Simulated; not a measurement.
# Amorphous Si2O: valence band and core levels, part 4 of 7

Wanted: XPS lines and valence band of amorphous Si2O, from a random start taken through short hot and cool dynamics.

DFT, PBEsol, plane-wave PAW, default files, scalar-relativistic.

So far. Step 4 (Dynamics at 1760 K): Beyond half the shortest lattice vector, 4.1 Å, g(r) counts periodic images.

**5. Dynamics at 300 K**

A short run with the thermostat set to 300 K, starting from rest and too brief to equilibrate, lets it settle further; the cutoff and mesh are cut down, since only a plausible structure is wanted.

The input, input.yaml:

```yaml
crystal:
  lattice:
    - [8.1669974226, 0.0, 0.0]
    - [0.0, 8.1669974226, 0.0]
    - [0.0, 0.0, 8.1669974226]
  atoms:
    - { symbol: Si, position: [0.9915410945, 0.6222612751, 0.7592585338] }
    - { symbol: Si, position: [0.2235891968, 0.6210560803, 0.3558516442] }
    - { symbol: Si, position: [0.9484689054, 0.1696203195, 0.693562344] }
    - { symbol: Si, position: [0.6282770496, 1.013917771, 0.1355326775] }
    - { symbol: Si, position: [0.4153346616, 0.8555441012, 0.865776632] }
    - { symbol: Si, position: [0.220298716, 0.7785816019, 0.6615661255] }
    - { symbol: Si, position: [0.5742681078, 0.4349263924, 0.3386196604] }
    - { symbol: Si, position: [1.0470603269, 0.4608061216, 0.0993784506] }
    - { symbol: Si, position: [0.1356246853, 0.3467687626, 0.8495946158] }
    - { symbol: Si, position: [0.0855229744, 0.97253885, 0.5507266253] }
    - { symbol: Si, position: [0.902514787, 0.6939340587, 0.0373564626] }
    - { symbol: Si, position: [0.8788339765, -0.0381692563, 0.2461808629] }
    - { symbol: Si, position: [0.1300322554, 1.0983199569, 1.050530731] }
    - { symbol: Si, position: [0.8679350733, 0.4717975845, 0.4826883656] }
    - { symbol: Si, position: [0.5649353183, 0.9519778119, 0.4604919835] }
    - { symbol: Si, position: [0.3467729359, 0.9987073979, 0.2949169744] }
    - { symbol: Si, position: [0.596232852, 0.6485902017, 0.0198573778] }
    - { symbol: Si, position: [0.589718974, 0.2587579425, 0.5386532159] }
    - { symbol: Si, position: [0.635238675, 0.8668927586, 0.7134986642] }
    - { symbol: Si, position: [0.7833549896, 1.0318237716, 0.8684924216] }
    - { symbol: O, position: [0.5488673724, 0.8105795301, 0.1393976941] }
    - { symbol: O, position: [0.8272805088, 0.2148458924, 0.5011456995] }
    - { symbol: O, position: [0.6099536151, 0.4742879957, 0.1449992097] }
    - { symbol: O, position: [0.4022504259, 0.551248676, 0.4144207107] }
    - { symbol: O, position: [0.2250121156, 0.5159023565, 0.1713962572] }
    - { symbol: O, position: [-0.0317178058, 0.136201753, 0.1858399191] }
    - { symbol: O, position: [0.9315620972, -0.1230314163, 0.4286286821] }
    - { symbol: O, position: [0.1903937209, 0.0771714514, 0.38989725] }
    - { symbol: O, position: [-0.0263464661, 0.9597606377, 0.885547755] }
    - { symbol: O, position: [1.0563070693, 0.4878621446, 0.398337134] }
kpoints:
  mp_grid: { grid: [1, 1, 1] }
scf:
  occupations: { method: fermi_dirac, width: 0.1 }
  n_extra_bands: 21
hamiltonian:
  xc: pbesol
  pseudopotentials: { kind: paw }
output:
  forces: true
basis:
  ecutwfc: 320
md:
  timestep: 1.5
  n_steps: 80
  ensemble: nvt_langevin
  temperature: 300
  seed: 0
```

Command:

```bash
dft run input.yaml --threads 3 --pin off --max-ram 8192MiB --backend cpu --events-out ev --progress --plain --runs-dir out
```

Numbers of over 12 decimals in the logs are rounded to 6 here.

Log:

```text
[...]
Crystal: 30 atoms, lattice volume = 544.737 Å³
Basis set: ecut = 320 eV, 7075 PW (Γ), exchange–correlation on 96×96×96 points (8 copies of the dense FFT grid, shifted against one another)
Bands: 91, of which v1, the nominal top of the filled ones, is band 70 counted from 1 (69 counted from 0)
Symmetry: 1 space group operations
k-points: 1
[...]
SCF iter   1: F=—  HF=-18027.580591 eV  |F-HF|=—  |Δ(HF+E_count)|=         —  Δρ=1.68e-2  dr2=1.80e0  ethr=1.77e-3  ⟨swp⟩=9.0  Hψ=481  notcnv=0
[...]
SCF iter  11: F=-18027.203519 eV  HF=-18027.203519 eV  |F-HF|=7.72e-9  |Δ(HF+E_count)|=   9.24e-9  Δρ=1.51e-6  dr2=1.53e-8  ethr=2.14e-11  ⟨swp⟩=4.0  Hψ=309  notcnv=0
SCF 1 converged in 11 iterations: F = -18027.203519 eV  dr2 = 1.53e-8
[...]
md step     0: t =     0.00 fs  T =     0.0 K  F+E_penalty+E_count = -18027.20351913 eV  E_kin = 0.000000 eV  (11 SCF iters)
[...]
SCF iter   6: F=-18027.257330 eV  HF=-18027.257330 eV  |F-HF|=1.78e-8  |Δ(HF+E_count)|=   1.33e-9  Δρ=2.05e-6  dr2=2.30e-8  ethr=2.14e-11  ⟨swp⟩=4.0  Hψ=307  notcnv=0
SCF 2 converged in 6 iterations: F = -18027.257330 eV  dr2 = 2.30e-8
md step     1: t =     1.50 fs  T =    23.2 K  F+E_penalty+E_count = -18027.25733000 eV  E_kin = 0.089919 eV  (6 SCF iters)
[...]
SCF iter   7: F=-18027.413829 eV  HF=-18027.413829 eV  |F-HF|=1.20e-8  |Δ(HF+E_count)|=   1.37e-8  Δρ=1.52e-6  dr2=1.87e-8  ethr=2.14e-11  ⟨swp⟩=4.0  Hψ=302  notcnv=0
SCF 3 converged in 7 iterations: F = -18027.413829 eV  dr2 = 1.87e-8
md step     2: t =     3.00 fs  T =    74.5 K  F+E_penalty+E_count = -18027.41382918 eV  E_kin = 0.288724 eV  (7 SCF iters)
[... from here on, the SCF cycles and remarks between the steps are left out ...]
md step     3: t =     4.50 fs  T =   153.0 K  F+E_penalty+E_count = -18027.66259973 eV  E_kin = 0.593478 eV  (8 SCF iters)
md step     4: t =     6.00 fs  T =   226.5 K  F+E_penalty+E_count = -18027.97341593 eV  E_kin = 0.878231 eV  (8 SCF iters)
md step     5: t =     7.50 fs  T =   323.0 K  F+E_penalty+E_count = -18028.31672996 eV  E_kin = 1.252622 eV  (5 SCF iters)
md step     6: t =     9.00 fs  T =   430.0 K  F+E_penalty+E_count = -18028.66950214 eV  E_kin = 1.667300 eV  (6 SCF iters)
md step     7: t =    10.50 fs  T =   481.3 K  F+E_penalty+E_count = -18028.99478224 eV  E_kin = 1.866287 eV  (6 SCF iters)
md step     8: t =    12.00 fs  T =   540.5 K  F+E_penalty+E_count = -18029.27377446 eV  E_kin = 2.095785 eV  (5 SCF iters)
md step     9: t =    13.50 fs  T =   589.9 K  F+E_penalty+E_count = -18029.50280432 eV  E_kin = 2.287391 eV  (5 SCF iters)
md step    10: t =    15.00 fs  T =   652.6 K  F+E_penalty+E_count = -18029.68094500 eV  E_kin = 2.530580 eV  (9 SCF iters)
md step    11: t =    16.50 fs  T =   704.0 K  F+E_penalty+E_count = -18029.81887836 eV  E_kin = 2.729897 eV  (6 SCF iters)
md step    12: t =    18.00 fs  T =   707.0 K  F+E_penalty+E_count = -18029.93816750 eV  E_kin = 2.741733 eV  (6 SCF iters)
md step    13: t =    19.50 fs  T =   734.4 K  F+E_penalty+E_count = -18030.06200022 eV  E_kin = 2.847871 eV  (5 SCF iters)
md step    14: t =    21.00 fs  T =   761.4 K  F+E_penalty+E_count = -18030.19948114 eV  E_kin = 2.952385 eV  (5 SCF iters)
md step    15: t =    22.50 fs  T =   792.0 K  F+E_penalty+E_count = -18030.34365765 eV  E_kin = 3.071185 eV  (6 SCF iters)
md step    16: t =    24.00 fs  T =   798.9 K  F+E_penalty+E_count = -18030.47325416 eV  E_kin = 3.097843 eV  (6 SCF iters)
md step    17: t =    25.50 fs  T =   794.3 K  F+E_penalty+E_count = -18030.55822839 eV  E_kin = 3.080286 eV  (5 SCF iters)
md step    18: t =    27.00 fs  T =   792.2 K  F+E_penalty+E_count = -18030.58005558 eV  E_kin = 3.071819 eV  (6 SCF iters)
md step    19: t =    28.50 fs  T =   747.2 K  F+E_penalty+E_count = -18030.53188201 eV  E_kin = 2.897550 eV  (6 SCF iters)
md step    20: t =    30.00 fs  T =   707.8 K  F+E_penalty+E_count = -18030.43538211 eV  E_kin = 2.744662 eV  (10 SCF iters)
md step    21: t =    31.50 fs  T =   670.2 K  F+E_penalty+E_count = -18030.36791487 eV  E_kin = 2.599095 eV  (6 SCF iters)
md step    22: t =    33.00 fs  T =   647.8 K  F+E_penalty+E_count = -18030.39360849 eV  E_kin = 2.511918 eV  (6 SCF iters)
md step    23: t =    34.50 fs  T =   679.5 K  F+E_penalty+E_count = -18030.51931038 eV  E_kin = 2.635037 eV  (6 SCF iters)
md step    24: t =    36.00 fs  T =   722.8 K  F+E_penalty+E_count = -18030.72482628 eV  E_kin = 2.802963 eV  (6 SCF iters)
md step    25: t =    37.50 fs  T =   783.2 K  F+E_penalty+E_count = -18030.96728284 eV  E_kin = 3.037098 eV  (7 SCF iters)
md step    26: t =    39.00 fs  T =   792.4 K  F+E_penalty+E_count = -18031.19927264 eV  E_kin = 3.072708 eV  (7 SCF iters)
md step    27: t =    40.50 fs  T =   827.1 K  F+E_penalty+E_count = -18031.38957358 eV  E_kin = 3.207217 eV  (6 SCF iters)
md step    28: t =    42.00 fs  T =   841.3 K  F+E_penalty+E_count = -18031.51752548 eV  E_kin = 3.262391 eV  (6 SCF iters)
md step    29: t =    43.50 fs  T =   847.7 K  F+E_penalty+E_count = -18031.57716865 eV  E_kin = 3.287359 eV  (7 SCF iters)
md step    30: t =    45.00 fs  T =   823.1 K  F+E_penalty+E_count = -18031.57637514 eV  E_kin = 3.191807 eV  (10 SCF iters)
md step    31: t =    46.50 fs  T =   808.2 K  F+E_penalty+E_count = -18031.52522859 eV  E_kin = 3.133902 eV  (6 SCF iters)
md step    32: t =    48.00 fs  T =   764.6 K  F+E_penalty+E_count = -18031.43333844 eV  E_kin = 2.964986 eV  (6 SCF iters)
md step    33: t =    49.50 fs  T =   713.3 K  F+E_penalty+E_count = -18031.31442093 eV  E_kin = 2.766094 eV  (6 SCF iters)
md step    34: t =    51.00 fs  T =   698.2 K  F+E_penalty+E_count = -18031.18274974 eV  E_kin = 2.707500 eV  (7 SCF iters)
md step    35: t =    52.50 fs  T =   644.9 K  F+E_penalty+E_count = -18031.05350176 eV  E_kin = 2.500818 eV  (7 SCF iters)
md step    36: t =    54.00 fs  T =   616.6 K  F+E_penalty+E_count = -18030.93957984 eV  E_kin = 2.391211 eV  (6 SCF iters)
md step    37: t =    55.50 fs  T =   586.5 K  F+E_penalty+E_count = -18030.84780851 eV  E_kin = 2.274331 eV  (6 SCF iters)
md step    38: t =    57.00 fs  T =   579.3 K  F+E_penalty+E_count = -18030.77367551 eV  E_kin = 2.246544 eV  (6 SCF iters)
md step    39: t =    58.50 fs  T =   575.6 K  F+E_penalty+E_count = -18030.71826168 eV  E_kin = 2.232244 eV  (6 SCF iters)
[...]
md step    69: t =   103.50 fs  T =   498.9 K  F+E_penalty+E_count = -18031.18473183 eV  E_kin = 1.934701 eV  (6 SCF iters)
md step    70: t =   105.00 fs  T =   488.6 K  F+E_penalty+E_count = -18031.21290936 eV  E_kin = 1.894540 eV  (10 SCF iters)
md step    71: t =   106.50 fs  T =   490.2 K  F+E_penalty+E_count = -18031.25390576 eV  E_kin = 1.900715 eV  (6 SCF iters)
md step    72: t =   108.00 fs  T =   479.9 K  F+E_penalty+E_count = -18031.31007099 eV  E_kin = 1.860791 eV  (6 SCF iters)
md step    73: t =   109.50 fs  T =   492.8 K  F+E_penalty+E_count = -18031.38943382 eV  E_kin = 1.910790 eV  (6 SCF iters)
md step    74: t =   111.00 fs  T =   519.0 K  F+E_penalty+E_count = -18031.49466838 eV  E_kin = 2.012468 eV  (6 SCF iters)
md step    75: t =   112.50 fs  T =   527.1 K  F+E_penalty+E_count = -18031.60814432 eV  E_kin = 2.044081 eV  (6 SCF iters)
md step    76: t =   114.00 fs  T =   561.9 K  F+E_penalty+E_count = -18031.72153848 eV  E_kin = 2.178926 eV  (7 SCF iters)
md step    77: t =   115.50 fs  T =   591.2 K  F+E_penalty+E_count = -18031.82887269 eV  E_kin = 2.292725 eV  (6 SCF iters)
md step    78: t =   117.00 fs  T =   605.1 K  F+E_penalty+E_count = -18031.91957705 eV  E_kin = 2.346647 eV  (6 SCF iters)
md step    79: t =   118.50 fs  T =   596.6 K  F+E_penalty+E_count = -18031.98977194 eV  E_kin = 2.313381 eV  (5 SCF iters)
[...]
SCF iter   9: F=-18032.042971 eV  HF=-18032.042971 eV  |F-HF|=1.59e-8  |Δ(HF+E_count)|=   1.09e-8  Δρ=2.03e-6  dr2=2.64e-8  ethr=2.14e-11  ⟨swp⟩=5.0  Hψ=308  notcnv=0
SCF 81 converged in 9 iterations: F = -18032.042971 eV  dr2 = 2.64e-8
md step    80: t =   120.00 fs  T =   618.8 K  F+E_penalty+E_count = -18032.04297057 eV  E_kin = 2.399713 eV  (9 SCF iters)
SCF converged after 9 iterations
Free energy (F): -18032.042971 eV
[...]
Internal energy: -18031.870861 eV  (E = F + TS)
E sigma→0 (E₀):  -18031.956916 eV
Entropy (-TS):   -0.172110 eV (-5.737 meV/atom)
Fermi energy:    5.074657 eV
[...]
--- Forces (eV/Å), atoms counted from 1 ---
  atom   1  Si     0.52992565    -0.58735476    -0.95094613
  atom   2  Si     0.18422747    -0.24360409    -0.94672413
  atom   3  Si    -0.53424006    -0.01977207    -0.47158113
  atom   4  Si     0.33984836    -1.08007144     0.00954712
  atom   5  Si     0.96161469    -0.49849756    -0.03549137
  atom   6  Si     0.32253684    -0.58898170     1.10415368
  atom   7  Si     0.15744240    -0.48770737     0.74795823
  atom   8  Si    -1.33792335    -0.77846797     0.13064056
  atom   9  Si    -0.07499204     0.49545170     0.22735210
  atom  10  Si     0.31858587     0.40496966    -1.56241422
  atom  11  Si     0.04559777    -1.16780321
```

The job ended after 80 s (3 threads of Intel Xeon at 2.80GHz (Skylake/Cascade Lake), shared host; peak memory 0.47 GiB).

The trajectory, sampled:

| time (fs) | T (K) | potential (meV/atom) |
| --- | --- | --- |
| 0.0 | 0 | 0.0 |
| 7.5 | 323 | -37.1 |
| 16.5 | 704 | -87.2 |
| 24.0 | 799 | -109.0 |
| 31.5 | 670 | -105.5 |
| 40.5 | 827 | -139.5 |
| 48.0 | 765 | -141.0 |
| 55.5 | 587 | -121.5 |
| 64.5 | 551 | -116.5 |
| 72.0 | 590 | -125.6 |
| 79.5 | 625 | -128.0 |
| 88.5 | 444 | -113.2 |
| 96.0 | 499 | -126.0 |
| 103.5 | 499 | -132.7 |
| 112.5 | 527 | -146.8 |
| 120.0 | 619 | -161.3 |

Mean square displacement at the end: Si 0.16 Å², O 0.30 Å².

Positions (Å) and forces (eV/Å) at 120.0 fs:

```xyz
30
Lattice="8.167 0.000 0.000 0.000 8.167 0.000 0.000 0.000 8.167" Properties=species:S:1:pos:R:3:forces:R:3 pbc="T T T"
Si    8.314    4.944    6.227    0.530   -0.587   -0.951
Si    1.968    5.008    3.027    0.184   -0.244   -0.947
Si    7.778    1.599    5.816   -0.534   -0.020   -0.472
Si    4.549    8.143    0.931    0.340   -1.080    0.010
Si    3.443    7.042    6.789    0.962   -0.498   -0.035
Si    1.761    6.282    5.128    0.323   -0.589    1.104
Si    4.864    3.703    2.791    0.157   -0.488    0.748
Si    8.720    4.416    0.566   -1.338   -0.778    0.131
Si    1.109    2.794    7.064   -0.075    0.495    0.227
Si    0.679    8.151    4.394    0.319    0.405   -1.562
Si    7.367    6.291    0.015    0.046   -1.168    0.391
Si    6.998   -0.294    1.808    0.233    0.167    0.707
Si    1.169    8.735    8.426   -0.679   -0.892    0.268
Si    7.129    4.332    4.111    0.293   -0.643    0.115
Si    4.663    8.013    3.503    0.265   -0.280   -0.777
Si    2.393    7.526    2.287    0.165    1.470    0.232
Si    5.051    5.303    0.229    0.095    0.155    0.838
Si    5.012    1.951    4.349    0.691    0.612    0.353
Si    5.380    6.839    5.420   -0.364    0.091    0.401
Si    6.342    8.277    7.084   -0.945    0.182   -0.670
O     4.727    6.394    1.493   -0.248    0.215   -1.161
O     6.883    2.555    4.669   -0.556   -0.066   -0.408
O     5.010    3.883    1.174    0.259    0.493   -0.899
O     3.304    3.995    3.240   -0.697    1.448    0.206
O     1.928    4.857    1.284    1.242    0.322    0.835
O    -0.273    0.975    1.119    0.367   -0.956    0.326
O     7.844   -0.855    3.215   -0.189    1.014   -0.309
O     1.911    0.642    3.371   -1.119   -0.832    0.596
O     0.330    7.412    7.419    0.746    1.913    0.524
O     8.562    4.282    3.171   -0.473    0.139    0.180
```

From the last frames. Table of pair distribution g(r) by r; read off at these points:

| r (Å) | Si–Si | Si–O | O–O |
| --- | --- | --- | --- |
| 0.04 | 0 | 0 | 0 |
| 0.25 | 0 | 0 | 0 |
| 0.39 | 0 | 0 | 0 |
| 0.61 | 0 | 0 | 0 |
| 0.82 | 0 | 0 | 0 |
| 1.04 | 0 | 0 | 0 |
| 1.18 | 0 | 0 | 0 |
| 1.39 | 0 | 0 | 0 |
| 1.61 | 0 | 2.05 | 0 |
| 1.82 | 0 | 1.71 | 0 |
| 1.97 | 0 | 0.883 | 0 |
| 2.18 | 0 | 0 | 0 |
| 2.39 | 2.65 | 0 | 0 |
| 2.54 | 2.83 | 0.412 | 5.65 |
| 2.75 | 0.451 | 0.601 | 1.00 |
| 2.97 | 0.948 | 0.905 | 0 |
| 3.18 | 1.84 | 1.24 | 2.85 |
| 3.32 | 0.618 | 1.61 | 0.961 |
| 3.54 | 0.364 | 1.94 | 0 |
| 3.75 | 0.835 | 1.32 | 0 |
| 3.89 | 1.000 | 0.650 | 0.700 |
| 3.97 | 1.98 | 0.410 | 1.25 |
| 4.11 | 1.06 | 1.01 | 2.43 |
| 4.32 | 0.750 | 0.933 | 0 |
| 4.54 | 1.29 | 0.718 | 0.516 |
| 4.68 | 0.658 | 1.70 | 0.969 |
| 4.90 | 1.08 | 0.744 | 0.823 |
| 5.11 | 0.697 | 0.871 | 1.63 |
| 5.25 | 1.31 | 0.838 | 1.15 |
| 5.32 | 1.16 | 1.18 | 1.12 |
| 5.47 | 0.964 | 1.45 | 0.406 |
| 5.68 | 0.822 | 0.975 | 0.987 |

Beyond half the shortest lattice vector, 4.1 Å, g(r) counts periodic images.

Numbers from this step:

- free energy: -18032.0430 eV
- energy at zero smearing: -18031.9569 eV
- smearing term TS: 0.1721 eV
- Fermi energy: 5.075 eV
- gap by band count: 0.3588 eV

(Part 4 of 7 ends here.)

[Logs are printed without paths, hosts, clocks, repeated set-up lines and the standing remarks that a program may print on its own settings, such as how far it seeks lower states.]

[Hosts, paths, dates, database ids (printed as entryN), source tags and the programs' standing remarks are cut or masked in the printed files.]

[Maps of the electrostatic potential energy from the program leave out the sawtooth potential of an applied field or a dipole correction, so their vacuum need not be flat; work functions include it.]
